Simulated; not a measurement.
# CoFe/ZnS/CoFe: conductance against the thickness of the layer

Wanted: T(E), the conductance and its decay constant for CoFe/ZnS/CoFe. Both electrodes are CoFe B2(001) sqrt2 x sqrt2; the barrier is ZnS zinc blende(001) (Zn and S faces). In the first transport cell, after relaxation, the nearest pair of electrode and barrier is Co–Zn at 2.52 Å, at a slant, at the lower face and Co–S at 2.34 Å, at a slant, at the upper one. All share a net of side 4.016 Å, which strains the lower electrode by +0.0 % and the barrier by +4.2 %, against typed lattice constants near PBE's. The first steps treat the bulk electrodes alone.

Program: an electronic-structure code. Level of theory: PBE DFT, plane waves, PAW files, in the first sound run; inputs show where later runs differ. Results are calculated unless marked as measured.

The structure was built from a prototype and need not be the compound's stable phase.

## 1. The structure

It takes space group Pm-3m (No. 221, cubic). Conventional cell: a = 2.840 Å, b = 2.840 Å, c = 2.840 Å, α = 90.00°, β = 90.00°, γ = 90.00°. Nearest to Co lie 8 Fe at 2.46 Å. Fe has 8 Co at 2.46 Å nearest. Farther neighbours are not listed.

## 2. The strained electrode

The electrode is held to the junction's net and relaxed along the normal; its spacing is used for the ideal lead layers.

Input file input.yaml:

```yaml
crystal:
  lattice:
    - [4.016, 0.0, 0.0]
    - [0.0, 4.016, 0.0]
    - [0.0, 0.0, 2.8401814167]
  atoms:
    - { symbol: Co, position: [0.0, 0.0, 0.0], spin: 1.7 }
    - { symbol: Co, position: [0.5, 0.5, 0.0], spin: 1.7 }
    - { symbol: Fe, position: [0.5, 0.0, 0.5], spin: 2.4 }
    - { symbol: Fe, position: [0.0, 0.5, 0.5], spin: 2.4 }
magnetization:
  spin_polarized: true
kpoints:
  mp_grid: { grid: [8, 8, 11] }
scf:
  occupations: { method: fermi_dirac, width: 0.1 }
  max_iter: 150
hamiltonian:
  xc: pbe
relax:
  f_tol: 0.01
  max_steps: 40
  cell: { fix: [a, b, angles] }
```

Launch:

```
> dft run input.yaml --threads 8 --pin off --max-ram 40960MiB --backend cuda --events-out ev --progress --plain --runs-dir out
```

Numbers of over 12 decimals in the logs are rounded to 6 here.

Output:

```text
Engine: dft, aarch64-unknown-linux-gnu
Pseudopotentials: kind: paw
Pseudopotential: Co, paw, valence charge 17, recommended cutoff 420 eV (normal), Co.paw
Pseudopotential: Fe, paw, valence charge 16, recommended cutoff 420 eV (normal), Fe.paw
Functional definition: PBE
  parameter kappa = 0.804
  parameter beta = 0.066725
  exchange = pbe_x(kappa = kappa, mu = beta*pi^2/3)
  correlation = pbe_c(beta = beta)
[...]
Crystal: 4 atoms, lattice volume = 45.807 Å³
Basis set: ecut = 420 eV, 929 PW (Γ), exchange–correlation on 54×54×40 points (8 copies of the dense FFT grid, shifted against one another)
Bands: 45, of which v1, the nominal top of the filled ones, is band 33 counted from 1 (32 counted from 0)
Symmetry: 32 space group operations
Space group: P4/mmm (ITA 123), of the structure as read, at distance tolerance 3.6e-5 Å
Magnetic group: BNS 123.339 (UNI 999), of the structure as read, at distance tolerance 3.6e-5 Å
k-points: 90 of 704
Non-local potential: Co, projectors of the file, l = 0: 3, l = 1: 2, l = 2: 3, l = 3: 1
Non-local potential: Fe, projectors of the file, l = 0: 3, l = 1: 2, l = 2: 3, l = 3: 1
PAW form: soft (Blöchl's): semilocal exchange-correlation on the pseudo side does not see the compensation charge
PAW one-centre angular grid: Co, 590 points (default); XC on 64 Gauss nodes
PAW one-centre angular grid: Fe, 590 points (default); XC on 64 Gauss nodes
Initial density: superposition of atomic densities (chi_scale 0.1, normalization cell)
Starting moments: Σ|m| = 8.2 μB on 4 of 4 sites
Initial wavefunctions: pseudopotential atomic-orbital guess
[...]
Functional: x = pbe(κ = 0.804, μ = 0.219515), c = pbe(β = 0.066725)
SCF iter   1: F=—  HF=-19212.498018 eV  |F-HF|=—  |Δ(HF+E_count)|=         —  Δρ=1.08e-1 (↑1.85e-2 ↓1.08e-1)  dr2=4.11e0  dr2_m=9.82e-1  M=8.482 μB ∫|m|=8.592 μB  β_m=0.30  ethr=3.10e-3  ⟨swp⟩=4.8  Hψ=26013  notcnv=0
Mixer restart at iter 1: flushing history
preconditioner: auto → Kerker (q_TF=auto, 2.900 Å⁻¹)  [metal: Δε(μ)=0.001 eV  Ē_g=7.729 eV  σ=0.100 eV  W_gap=0.00  n_scr=18 (ndim 8)  ℏωp=32.0 eV  f_vac=0.000  D(μ)=4.62/eV (n_scr^D=62)]
spin=Collinear: Kerker preconditioning applied to the charge; magnetization (m = ρ↑ − ρ↓) channel mixes plain (no charge-response kernel on spin).
SCF iter   2: F=—  HF=-19211.301655 eV  |F-HF|=—  |Δ(HF+E_count)|=    1.20e0  Δρ=6.30e-2 (↑3.10e-2 ↓6.30e-2)  dr2=4.39e-1  dr2_m=8.86e-1  M=8.703 μB ∫|m|=8.878 μB  β_m=0.45  ethr=3.10e-3  ⟨swp⟩=2.3  Hψ=13634  notcnv=0  defer=120
[...]
SCF iter   4: F=—  HF=-19213.606448 eV  |F-HF|=—  |Δ(HF+E_count)|=         —  Δρ=2.38e-2 (↑2.03e-2 ↓2.38e-2)  dr2=3.82e-1  dr2_m=7.25e-2  M=8.999 μB ∫|m|=9.479 μB  β_m=0.73  ethr=3.20e-5  ⟨swp⟩=2.3  Hψ=17147  notcnv=0  defer=120
Mixer restart at iter 4: flushing history
SCF iter   5: F=—  HF=-19213.648968 eV  |F-HF|=—  |Δ(HF+E_count)|=   4.25e-2  Δρ=1.77e-2 (↑1.77e-2 ↓1.61e-2)  dr2=2.21e-1  dr2_m=5.38e-3  M=8.994 μB ∫|m|=9.502 μB  β_m=0.60  ethr=3.20e-5  ⟨swp⟩=2.9  Hψ=18768  notcnv=0  defer=120
[...]
SCF iter  14: F=-19213.582730 eV  HF=-19213.582730 eV  |F-HF|=2.96e-9  |Δ(HF+E_count)|=   2.30e-9  Δρ=2.25e-6 (↑5.73e-7 ↓2.25e-6)  dr2=3.34e-9  dr2_m=3.26e-10  M=8.992 μB ∫|m|=9.525 μB  ethr=1.08e-11  ⟨swp⟩=1.6  Hψ=20558  notcnv=0
SCF 1 converged in 14 iterations: F = -19213.582730 eV  dr2 = 3.34e-9
  greatest PAW one-centre occupation: 1.002 electrons in one spin orbital (limit 2), on the Fe atom at site 3 (counted from 0), in its partial waves of l = 1
relax step   1: F+E_penalty+E_count = -19213.58273036 eV  Δ(F+E_penalty+E_count) = +0.000e0 eV  max|allowed force component| = 2.343e-26 eV/Å  Δτ_max = 0.0000 Å  P = +0.891 GPa  Ω = 45.807 Å³  fix = [a, b, alpha, beta, gamma]  reactions: a +0.913, b +0.913 GPa  (14 SCF iters, dr2 threshold 1.00e-7 eV, accepted)
[...]
Crystal: 4 atoms, lattice volume = 45.889 Å³
[...]
Starting moments: Σ|m| = 8.2 μB on 4 of 4 sites; this step starts from the density that it was given
[...]
iter 1 solved again at ethr=1.45e-7 eV; its pass at ethr=3.10e-3 eV (dr2=9.56e-5 eV) is discarded
[...]
SCF 2 converged in 7 iterations: F = -19213.582969 eV  dr2 = 3.37e-7
relax step   2: F+E_penalty+E_count = -19213.58296881 eV  Δ(F+E_penalty+E_count) = -2.384e-4 eV  max|allowed force component| = 1.385e-25 eV/Å  Δτ_max = 0.0000 Å  P = +0.546 GPa  Ω = 45.889 Å³  energy of the carried Pulay correction = -7.363e-5 eV  fix = [a, b, alpha, beta, gamma]  reactions: a +0.626, b +0.626 GPa  (7 SCF iters, dr2 threshold 4.00e-7 eV, accepted)
[...]
SCF 3 converged in 7 iterations: F = -19213.582989 eV  dr2 = 2.71e-7
relax step   3: F+E_penalty+E_count = -19213.58298862 eV  Δ(F+E_penalty+E_count) = -1.981e-5 eV  max|allowed force component| = 3.441e-25 eV/Å  Δτ_max = 0.0000 Å  P = +0.260 GPa  Ω = 45.956 Å³  energy of the carried Pulay correction = -1.347e-4 eV  fix = [a, b, alpha, beta, gamma]  reactions: a +0.389, b +0.389 GPa  (7 SCF iters, dr2 threshold 3.69e-7 eV, accepted)
[...]
SCF 4 converged in 9 iterations: F = -19213.583122 eV  dr2 = 8.38e-12
relax step   4: F+E_penalty+E_count = -19213.58312199 eV  Δ(F+E_penalty+E_count) = -1.334e-4 eV  max|allowed force component| = 4.039e-28 eV/Å  Δτ_max = 0.0000 Å  P = +0.262 GPa  Ω = 45.956 Å³  fix = [a, b, alpha, beta, gamma]  reactions: a +0.390, b +0.390 GPa  stress off target by 5.03e-3 GPa on what of the cell is left free  SCF on the basis re-selected at this cell (its energy is not comparable with the rows above)  (9 SCF iters)
[...]
SCF converged after 9 iterations
Magnetization: 9.0023 μB (37.5012 up, 28.4988 down)
Absolute magnetization: 9.5395 μB (∫|ρ↑−ρ↓|, with the PAW one-centre terms)
Spin contamination: 0.1636 ħ² per cell (⟨S²⟩ above its minimum at these occupations)
Per-site moments (μB) at R_I (Å): [(1.819357, 1.015610), (1.819357, 1.015610), (2.787625, 1.015610), (2.787625, 1.015610)]
Free energy (F): -19213.583122 eV
Harris-Foulkes:  -19213.583122 eV  (|F-HF|=0.00e0)
Internal energy: -19213.492438 eV  (E = F + TS)
E sigma→0 (E₀):  -19213.537780 eV
Entropy (-TS):   -0.090684 eV (-22.671 meV/atom)
Fermi energy:    18.366992 eV
--- Per-component energies (eV) ---
  E_band       = -958.830667
  E_kinetic    = 1601.822199
  E_local      = -9990.363344  (includes V_loc(G=0)·N_el)
  E_nonlocal   = 1349.252660
  E_hartree    = 4184.565330
  E_xc         = -552.242636
  E_vxc        = -711.862602  (∫ρ·V_xc dr)
  E_paw        = -5764.733371  (= ΣΔE_a)
  E_vpaw       = -1576.811891  (= ΣTr[D̂ρ^β])
  E_aug_tail   = 0.001401  (compensation charges beyond the density's cutoff)
  E_ewald      = -10041.794678
  E_smearing   = -0.090684  (= −TS)
  E_closure    = -0.000000  (closes the sum)
  Σ components = -19213.583122   (vs F -19213.583122, Δ=0.00e0)
--- Forces (eV/Å), atoms counted from 1 ---
  atom   1  Co    -0.00000000     0.00000000     0.00000000
  atom   2  Co    -0.00000000     0.00000000     0.00000000
  atom   3  Fe     0.00000000     0.00000000     0.00000000
  atom   4  Fe     0.00000000     0.00000000     0.00000000
  max |Σ_I F_I| component: 5.05e-28 eV/Å
--- Stress (GPa, compression-positive) ---
        0.390147       0.000000       0.000000
        0.000000       0.390147       0.000000
        0.000000       0.000000       0.005032
  P = ⅓ Tr σ = 0.2618 GPa (2.618 kbar)
--- Band table (eV; the first three rows and the last of 180) ---
  k-point 0 ↑: bands = [... 29 lower, 16.4639, 16.5441, 16.6709, 17.5084, 17.5138, 17.5138, 17.7610, 17.7610, ... 8 higher]
  k-point 1 ↑: bands = [... 29 lower, 16.4662, 16.5576, 16.6736, 16.9462, 16.9462, 17.3862, 17.3862, 17.4621, ... 8 higher]
  k-point 2 ↑: bands = [... 29 lower, 16.4229, 16.4725, 16.4962, 16.5931, 16.6807, 17.0561, 17.0561, 17.3274, ... 8 higher]
  k-point 89 ↓: bands = [... 29 lower, 18.9060, 19.1319, 19.1319, 19.1726, 19.1726, 19.9684, 19.9684, 20.1308, ... 8 higher]
--- Relaxed structure (3 steps of the walk, 3 accepted, 1 SCFs on fresh bases) ---
  F+E_penalty+E_count = -19213.58312199 eV   max|allowed force component| = 4.039e-28 eV/Å   (the final SCF, on the basis selected at the relaxed cell)
  cell:  # Å, volume = 45.9561 Å³
    - [4.016, 0, 0.0]
    - [0, 4.016, 0.0]
    - [0.0, 0.0, 2.849417]
  atoms:
    - { symbol: Co, position: [0, 0, 0] }
    - { symbol: Co, position: [0.5, 0.5, 0] }
    - { symbol: Fe, position: [0.5, 0, 0.5] }
    - { symbol: Fe, position: [0, 0.5, 0.5] }
```

Elapsed: 6.5 s, on 1 × NVIDIA GB200 with 8 threads of Arm Neoverse V2, shared host; peak memory 1.1 GiB; 25 s of CPU time.

Relaxation path:

```csv
step,energy less that of the first step (eV),largest force component (eV/Å),pressure (GPa),volume (Å³)
1,0.0000,0.0000,0.89,45.81
2,-0.0002,0.0000,0.55,45.89
3,-0.0003,0.0000,0.26,45.96
4,-0.0004,0.0000,0.26,45.96
```

The log counts 1 steps on a newly chosen plane-wave basis, not all of them marked here; energy and pressure can jump at such steps.

The run keeps the 32 symmetry operations that it works with, so distortions that break them were not tested.

```csv
cell as run,before,after,change
a (Å),4.016,4.016,+0.0 %
b (Å),4.016,4.016,+0.0 %
c (Å),2.840,2.849,+0.3 %
volume (Å³/atom),11.45,11.49,+0.3 %
```

Numbers from this step:

| Item | Value |
| --- | --- |
| free energy | -19213.5831 eV |
| Fermi energy | 18.37 eV |
| magnetization | 9.002 μB |
| absolute magnetization | 9.539 μB |
| pressure | 0.2618 GPa |

## 3. Relaxation

System of this step: CoFe/ZnS/CoFe. The cell holds 22 atoms: 8 Fe, 8 Co, 3 Zn and 3 S. Cell: a = 4.016 Å, b = 4.016 Å, c = 33.911 Å, α = 90.0°, β = 90.0°, γ = 90.0°. Vacuum lies along c.

The starting distances are typed guesses, too rough for a quantity that is exponential in distance. A short slab in vacuum serves: only the barrier and the layers next to it are taken over, and later cells can add or drop layers in the barrier's middle. The dipole correction removes the field that unlike faces would set up across the vacuum.

Input file input.yaml:

```yaml
crystal:
  lattice:
    - [4.016, 0.0, 0.0]
    - [0.0, 4.016, 0.0]
    - [0.0, 0.0, 33.9113243211]
  atoms:
    - { symbol: Fe, position: [0.5, 0.0, 0.2359093949], spin: 2.4 }
    - { symbol: Fe, position: [0.0, 0.5, 0.2359093949], spin: 2.4 }
    - { symbol: Co, position: [0.0, 0.0, 0.2777859873], spin: 1.7 }
    - { symbol: Co, position: [0.5, 0.5, 0.2777859873], spin: 1.7 }
    - { symbol: Fe, position: [0.5, 0.0, 0.3196625798], spin: 2.4 }
    - { symbol: Fe, position: [0.0, 0.5, 0.3196625798], spin: 2.4 }
    - { symbol: Co, position: [0.0, 0.0, 0.3615391723], spin: 1.7 }
    - { symbol: Co, position: [0.5, 0.5, 0.3615391723], spin: 1.7 }
    - { symbol: Zn, position: [0.5, 0.0, 0.4069252598] }
    - { symbol: S, position: [0.0, 0.0, 0.4459193344] }
    - { symbol: Zn, position: [0.0, 0.5, 0.4849134089] }
    - { symbol: S, position: [0.5, 0.5, 0.5239074835] }
    - { symbol: Zn, position: [0.5, 0.0, 0.562901558] }
    - { symbol: S, position: [0.0, 0.0, 0.6018956325] }
    - { symbol: Co, position: [0.5, 0.0, 0.6384608277], spin: 1.7 }
    - { symbol: Co, position: [0.0, 0.5, 0.6384608277], spin: 1.7 }
    - { symbol: Fe, position: [0.0, 0.0, 0.6803374202], spin: 2.4 }
    - { symbol: Fe, position: [0.5, 0.5, 0.6803374202], spin: 2.4 }
    - { symbol: Co, position: [0.5, 0.0, 0.7222140127], spin: 1.7 }
    - { symbol: Co, position: [0.0, 0.5, 0.7222140127], spin: 1.7 }
    - { symbol: Fe, position: [0.0, 0.0, 0.7640906051], spin: 2.4 }
    - { symbol: Fe, position: [0.5, 0.5, 0.7640906051], spin: 2.4 }
magnetization:
  spin_polarized: true
kpoints:
  mp_grid: { grid: [6, 6, 1] }
scf:
  occupations: { method: fermi_dirac, width: 0.1 }
  max_iter: 150
hamiltonian:
  xc: pbe
efield:
  axis: 3
  dipole_correction: true
relax:
  f_tol: 0.04
  max_steps: 60
output:
  forces: true
```

Output:

```text
[...]
Crystal: 22 atoms, lattice volume = 546.931 Å³
Basis set: ecut = 420 eV, 10657 PW (Γ), exchange–correlation on 54×54×480 points (8 copies of the dense FFT grid, shifted against one another)
Bands: 211, of which v1, the nominal top of the filled ones, is band 159 counted from 1 (158 counted from 0)
Symmetry: 4 space group operations
k-points: 16 of 36
[...]
Starting moments: Σ|m| = 32.8 μB on 16 of 22 sites
[...]
SCF iter   1: F=—  HF=-89507.123433 eV  |F-HF|=—  |Δ(HF+E_count)|=         —  Δρ=4.70e-2 (↑2.34e-2 ↓4.70e-2)  dr2=5.88e1  dr2_m=4.35e0  M=34.947 μB ∫|m|=35.438 μB  β_m=1.00  ethr=3.10e-3  p=0.000 e·Å  D=1.73e-6 V/Å  ΔV_dip=-0.00 eV  dr2_dipole=2.85e-1  V_vac-E_F(+/−)=6.81/6.81 eV  ⟨swp⟩=8.0  Hψ=31337  notcnv=0  defer=533
[...]
efield: sawtooth ramp at fractional position 0.9500 (placed from the atoms, in the widest stretch of the axis that holds none; the zero of the levels goes with the place), width 0.1000; the density the first Hamiltonian is built on has a dipole p = 0.000 e·Å; the dipole correction subtracts the counter field D = 1.73e-6 V/Å, which shifts the + side's vacuum level by -0.00 eV against the − side's; the planar-averaged density in the ramp window peaks in size at 5.0e-6 e/Å³
[...]
spin=Collinear: LDOS preconditioning applied to the charge; magnetization (m = ρ↑ − ρ↓) channel mixes plain (no charge-response kernel on spin).
SCF iter   2: F=—  HF=-89502.906776 eV  |F-HF|=—  |Δ(HF+E_count)|=    4.22e0  Δρ=1.95e-2 (↑1.95e-2 ↓1.19e-2)  dr2=1.37e1  dr2_m=4.79e-1  M=35.685 μB ∫|m|=36.975 μB  β_m=0.37  ethr=3.10e-3  p=0.008 e·Å  D=2.81e-3 V/Å  ΔV_dip=-0.10 eV  dr2_dipole=1.53e-1  V_vac-E_F(+/−)=5.58/5.68 eV  ⟨swp⟩=2.6  Hψ=11430  notcnv=0  defer=641
density mixer auto → msr1: a metal under ldos (density of states about μ 2.15 of a free-electron gas's, 162 screened modes)
[...]
SCF 1 converged in 13 iterations: F = -89513.679841 eV  dr2 = 1.12e-5
[...]
relax step   1: F+E_penalty+E_count = -89513.67984093 eV  Δ(F+E_penalty+E_count) = +0.000e0 eV  max|allowed force component| = 1.067e0 eV/Å  Δτ_max = 0.0000 Å  (13 SCF iters, dr2 threshold 4.00e-5 eV, accepted)
[...]
SCF 2 converged in 8 iterations: F = -89513.828265 eV  dr2 = 3.94e-6
relax step   2: F+E_penalty+E_count = -89513.82826502 eV  Δ(F+E_penalty+E_count) = -1.484e-1 eV  max|allowed force component| = 6.823e-1 eV/Å  Δτ_max = 0.0483 Å  (8 SCF iters, dr2 threshold 7.12e-5 eV, accepted)
[...]
SCF 3 converged in 9 iterations: F = -89513.926964 eV  dr2 = 2.61e-5
relax step   3: F+E_penalty+E_count = -89513.92696402 eV  Δ(F+E_penalty+E_count) = -9.870e-2 eV  max|allowed force component| = 7.197e-2 eV/Å  Δτ_max = 0.0747 Å  (9 SCF iters, dr2 threshold 2.91e-5 eV, accepted)
[...]
SCF 4 converged in 13 iterations: F = -89513.928166 eV  dr2 = 2.23e-8
relax step   4: F+E_penalty+E_count = -89513.92816584 eV  Δ(F+E_penalty+E_count) = -1.202e-3 eV  max|allowed force component| = 1.886e-2 eV/Å  Δτ_max = 0.0128 Å  (13 SCF iters, accepted)
[...]
SCF converged after 13 iterations
[...]
Free energy (F): -89513.928166 eV
[...]
Internal energy: -89513.406193 eV  (E = F + TS)
E sigma→0 (E₀):  -89513.667179 eV
Entropy (-TS):   -0.521973 eV (-23.726 meV/atom)
Fermi energy:    6.031002 eV
Dipole field:    D = 0.000803 V/Å  (p = 0.002427 e·Å, saw-weighted, corrected)
Work function:   Φ+ = 3.9294 eV   Φ− = 3.9567 eV
Levels:          The Fermi level and band energies are counted from a zero that moves with the ramp; work functions are not
[...]
--- Forces (eV/Å), atoms counted from 1 ---
  atom   1  Fe     0.00000000     0.00000000     0.00468913
  atom   2  Fe     0.00000000     0.00000000     0.00535840
  atom   3  Co     0.00000000     0.00000000    -0.00324360
  atom   4  Co     0.00000000     0.00000000    -0.00652643
  atom   5  Fe     0.00000000     0.00000000    -0.00898654
  atom   6  Fe     0.00000000     0.00000000    -0.00652499
  atom   7  Co     0.00000000     0.00000000    -0.01885336
  atom   8  Co     0.00000000     0.00000000     0.00743417
  atom   9  Zn     0.00000000     0.00000000     0.01634721
  atom  10  S      0.00000000     0.00000000     0.00563619
  atom  11  Zn     0.00000000     0.00000000    -0.01019161
  atom  12  S      0.00000000     0.00000000     0.01856645
  atom  13  Zn     0.00000000     0.00000000    -0.00967947
  atom  14  S      0.00000000     0.00000000     0.00965932
  atom  15  Co     0.00000000     0.00000000    -0.01181365
  atom  16  Co     0.00000000     0.00000000     0.00339902
  atom  17  Fe     0.00000000     0.00000000    -0.00312854
  atom  18  Fe     0.00000000     0.00000000     0.00375061
  atom  19  Co     0.00000000     0.00000000    -0.00028776
  atom  20  Co     0.00000000     0.00000000     0.00012524
  atom  21  Fe     0.00000000     0.00000000     0.00225578
  atom  22  Fe     0.00000000     0.00000000     0.00206662
  max |Σ_I F_I| component: 5.22e-5 eV/Å
--- Relaxed structure (4 steps of the walk, 4 accepted, 0 SCFs on fresh bases) ---
  F+E_penalty+E_count = -89513.92816584 eV   max|allowed force component| = 1.886e-2 eV/Å
  atoms:
    - { symbol: Fe, position: [0.500000, 0.0, 0.238832] }
    - { symbol: Fe, position: [0.0, 0.500000, 0.238812] }
    - { symbol: Co, position: [0.0, 0.0, 0.278305] }
    - { symbol: Co, position: [0.500000, 0.500000, 0.277987] }
    - { symbol: Fe, position: [0.500000, 0.0, 0.323002] }
    - { symbol: Fe, position: [0.0, 0.500000, 0.322313] }
    - { symbol: Co, position: [0.0, 0.0, 0.361446] }
    - { symbol: Co, position: [0.500000, 0.500000, 0.358940] }
    - { symbol: Zn, position: [0.500000, 0.0, 0.406521] }
    - { symbol: S, position: [0.0, 0.0, 0.447165] }
    - { symbol: Zn, position: [0.0, 0.500000, 0.484447] }
    - { symbol: S, position: [0.500000, 0.500000, 0.523338] }
    - { symbol: Zn, position: [0.500000, 0.0, 0.560031] }
    - { symbol: S, position: [0.0, 0.0, 0.602390] }
    - { symbol: Co, position: [0.500000, 0.0, 0.637992] }
    - { symbol: Co, position: [0.0, 0.500000, 0.638905] }
    - { symbol: Fe, position: [0.0, 0.0, 0.679412] }
    - { symbol: Fe, position: [0.500000, 0.500000, 0.678738] }
    - { symbol: Co, position: [0.500000, 0.0, 0.721964] }
    - { symbol: Co, position: [0.0, 0.500000, 0.722061] }
    - { symbol: Fe, position: [0.0, 0.0, 0.761917] }
    - { symbol: Fe, position: [0.500000, 0.500000, 0.761944] }
```

Elapsed: 23 s, on 1 × NVIDIA GB200 with 8 threads; peak memory 1.5 GiB; 2.2 min of CPU time.

The steps of the relaxation:

| step | energy less that of the first step (eV) | largest force component (eV/Å) |
| --- | --- | --- |
| 1 | 0.0000 | 1.0675 |
| 2 | -0.1484 | 0.6823 |
| 3 | -0.2471 | 0.0720 |
| 4 | -0.2483 | 0.0189 |

Forces are held to the 4 operations that the run works with; a distortion that breaks them can't arise in this run.

The atoms that moved most (Å):

```csv
atom,dx,dy,dz,length
Fe5,0.000,0.000,0.113,0.113
Fe1,0.000,0.000,0.099,0.099
Fe2,0.000,0.000,0.098,0.098
Zn13,0.000,0.000,-0.097,0.097
Fe6,0.000,0.000,0.090,0.090
Co8,0.000,0.000,-0.088,0.088
Fe21,0.000,0.000,-0.074,0.074
Fe22,0.000,0.000,-0.073,0.073
```

Numbers from this step:

| Property | Result |
| --- | --- |
| free energy | -89513.9282 eV |
| Fermi energy | 6.031 eV |
| magnetization | 36.32 μB |
| absolute magnetization | 38.52 μB |
| work function, upper face | 3.929 eV |
| work function, lower face | 3.957 eV |
| dipole moment | 0.002427 e·Å |
| dipole field | 8.03e-4 V/Å |

The largest force component on a free atom ends at 0.019 eV/Å. The work functions of the outer faces are 3.96 and 3.93 eV.

[end of part 1 of 9]

[Logs are printed without paths, hosts, clocks, repeated set-up lines and the standing remarks that a program may print on its own settings, such as how far it seeks lower states.]

[Hosts, paths, dates, database ids (printed as entryN), source tags and the programs' standing remarks are cut or masked in the printed files.]
